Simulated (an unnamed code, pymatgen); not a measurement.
# HAuS₂: diffraction from a script

Wanted: positions, intensities and indices of the lines of HAuS2. The structure is made up (other elements in a known structure type) and was relaxed with DFT (PBE) in that symmetry; it need not be stable.

Library: pymatgen 2026.9.24; kinematic powder X-ray diffraction, neutral independent atoms without anomalous dispersion, Lorentz-polarisation factor of an unpolarised beam without monochromator.

## Run 1: X-rays of λ = 1 Å

run.py:

```python
from pymatgen.analysis.diffraction.xrd import XRDCalculator
from pymatgen.core import Lattice, Structure

s = Structure.from_spacegroup(
    "C2/m", Lattice.from_parameters(9.50373, 3.54497, 5.19883, 90, 96.24082, 90),
    ["Au", "S", "H"],
    [[0, 0.5, 0],
     [0.10213, 0, 0.26013],
     [0, 0, 0.5]], tol=1e-3)
print(s.composition.formula, "|", len(s), "sites | density %.3f g/cm^3" % s.density)
calc = XRDCalculator(wavelength=1)
pat = calc.get_pattern(s, two_theta_range=(0, 25))
print("two_theta,d_spacing,intensity,reflections")
for tt, d, i, hkls in zip(pat.x, pat.d_hkls, pat.y, pat.hkls):
    if i < 1:
        continue
    print(f"{tt:.3f},{d:.4f},{i:.2f}," + " ".join("(" + " ".join(map(str, h["hkl"])) + ")x%d" % h["multiplicity"] for h in hkls))
```

```console
$ python run.py
```

```text
H2 Au2 S4 | 8 sites | density 4.999 g/cm^3
two_theta,d_spacing,intensity,reflections
11.104,5.1680,91.13,(0 0 1)x2
12.152,4.7237,100.00,(2 0 0)x2
15.566,3.6923,80.57,(2 0 -1)x2
17.329,3.3190,35.64,(1 1 0)x4
17.366,3.3120,14.80,(2 0 1)x2
20.262,2.8425,32.77,(1 1 -1)x4
20.987,2.7454,66.85,(1 1 1)x4
22.314,2.5840,8.73,(0 0 2)x2
24.270,2.3785,11.74,(2 0 -2)x2
24.444,2.3619,8.09,(4 0 0)x2
24.523,2.3543,36.51,(3 1 0)x4
```

It took 1.1 s on 4 threads of Intel(R) Xeon(R) Platinum 8559C (Emerald Rapids), on a shared host, peak memory 0.2 GiB.

11 lines are printed; the strongest is 200 at 12.15° (d = 4.724 Å).

## Run 2: X-rays of λ = 1 Å, another structure (HAuS2, Pmn2_1)

Changes to run.py:

```diff
@@ -5,5 +5,6 @@
-    "C2/m", Lattice.from_parameters(9.50373, 3.54497, 5.19883, 90, 96.24082, 90),
-    ["Au", "S", "H"],
-    [[0, 0.5, 0],
-     [0.10213, 0, 0.26013],
-     [0, 0, 0.5]], tol=1e-3)
+    "Pmn2_1", Lattice.orthorhombic(3.53662, 9.59213, 5.41134),
+    ["Au", "S", "S", "H"],
+    [[0, 0.77291, 0.28063],
+     [0, 0.12488, 0.00453],
+     [0, 0.33682, 0.55472],
+     [0.5, 0.75052, 0.84533]], tol=1e-3)
```

```console
$ python run.py
```

```text
H2 Au2 S4 | 8 sites | density 4.742 g/cm^3
two_theta,d_spacing,intensity,reflections
5.976,9.5921,7.08,(0 1 0)x2
11.968,4.7961,55.03,(0 2 0)x2
12.180,4.7131,100.00,(0 1 1)x4
16.015,3.5892,9.91,(0 2 1)x4
17.333,3.3183,21.01,(1 1 0)x4
17.993,3.1974,2.61,(0 3 0)x2
19.447,2.9604,29.04,(1 0 1)x4
20.234,2.8464,2.03,(1 2 0)x4
20.362,2.8288,3.49,(1 1 1)x8
20.930,2.7528,20.93,(0 3 1)x4
21.299,2.7057,5.99,(0 0 2)x2
22.896,2.5192,38.87,(1 2 1)x8
24.069,2.3980,3.23,(0 4 0)x2
24.340,2.3718,19.12,(1 3 0)x4
24.500,2.3565,14.17,(0 2 2)x4
```

It took 1.1 s on 4 threads of Intel(R) Xeon(R) Platinum 8559C (Emerald Rapids) (shared host), peak memory 0.2 GiB.

15 lines are printed; the strongest is 011 at 12.18° (d = 4.713 Å).

## Run 3: X-rays of λ = 1 Å, another structure (HAuS2, P-1)

File sample.cif:

```cif
data_sample
_cell_length_a 4.53140
_cell_length_b 5.86259
_cell_length_c 6.28808
_cell_angle_alpha 93.5627
_cell_angle_beta 90.0325
_cell_angle_gamma 101.0394
_space_group_name_H-M_alt 'P-1'
_space_group_IT_number 2
loop_
_space_group_symop_operation_xyz
  'x,y,z'
  '-x,-y,-z'
loop_
_atom_site_label
_atom_site_type_symbol
_atom_site_fract_x
_atom_site_fract_y
_atom_site_fract_z
_atom_site_occupancy
  Au1 Au 0.500000 0.500000 0.500000 1
  Au2 Au 0.000000 0.500000 0.000000 1
  S1 S 0.90092 0.72589 0.31353 1
  S2 S 0.31441 0.28814 0.17654 1
  H1 H 0.91272 0.87831 0.74719 1
```

Contents of run.py:

```python
from pymatgen.analysis.diffraction.xrd import XRDCalculator
from pymatgen.core import Structure

s = Structure.from_file("sample.cif")
print(s.composition.formula, "|", len(s), "sites | density %.3f g/cm^3" % s.density)
calc = XRDCalculator(wavelength=1)
pat = calc.get_pattern(s, two_theta_range=(0, 25))
print("two_theta,d_spacing,intensity,reflections")
for tt, d, i, hkls in zip(pat.x, pat.d_hkls, pat.y, pat.hkls):
    if i < 1:
        continue
    print(f"{tt:.3f},{d:.4f},{i:.2f}," + " ".join("(" + " ".join(map(str, h["hkl"])) + ")x%d" % h["multiplicity"] for h in hkls))
```

```console
$ python run.py
```

```text
H2 Au2 S4 | 8 sites | density 5.320 g/cm^3
two_theta,d_spacing,intensity,reflections
9.990,5.7425,100.00,(0 1 0)x2
14.745,3.8966,2.72,(1 -1 0)x2
15.745,3.6504,29.74,(1 0 -1)x2
15.937,3.6069,22.60,(1 0 1)x2
17.122,3.3587,32.84,(1 -1 1)x2
17.623,3.2641,15.02,(1 -1 -1)x2
17.816,3.2289,1.60,(1 1 0)x2
18.339,3.1377,12.93,(0 0 2)x2
19.684,2.9251,27.29,(1 1 -1)x2
20.057,2.8713,8.36,(0 2 0)x2
20.352,2.8300,8.67,(0 1 -2)x2
20.425,2.8201,11.38,(1 1 1)x2
21.482,2.6828,21.99,(0 1 2)x2
23.152,2.4917,16.66,(1 -2 1)x2
24.029,2.4020,10.14,(1 -2 -1)x2
```

Time and hardware: 1.1 s on 4 threads of Intel(R) Xeon(R) Platinum 8559C (Emerald Rapids), with other jobs on the host, peak memory 0.2 GiB.

15 lines are printed; the strongest is 010 at 9.99° (d = 5.742 Å).

**Reading.** The cell of run 1 is monoclinic, C2/m. All indices obey h+k=2n, so the lattice is C-centred (C). The space group sets no further condition on zones or rows. Absences alone leave C2, Cm and C2/m; intensities must choose among them.

[Logs are printed without paths, hosts, clocks, repeated set-up lines and the standing remarks that a program may print on its own settings, such as how far it seeks lower states.]

[A formula made up here can match a known compound.]
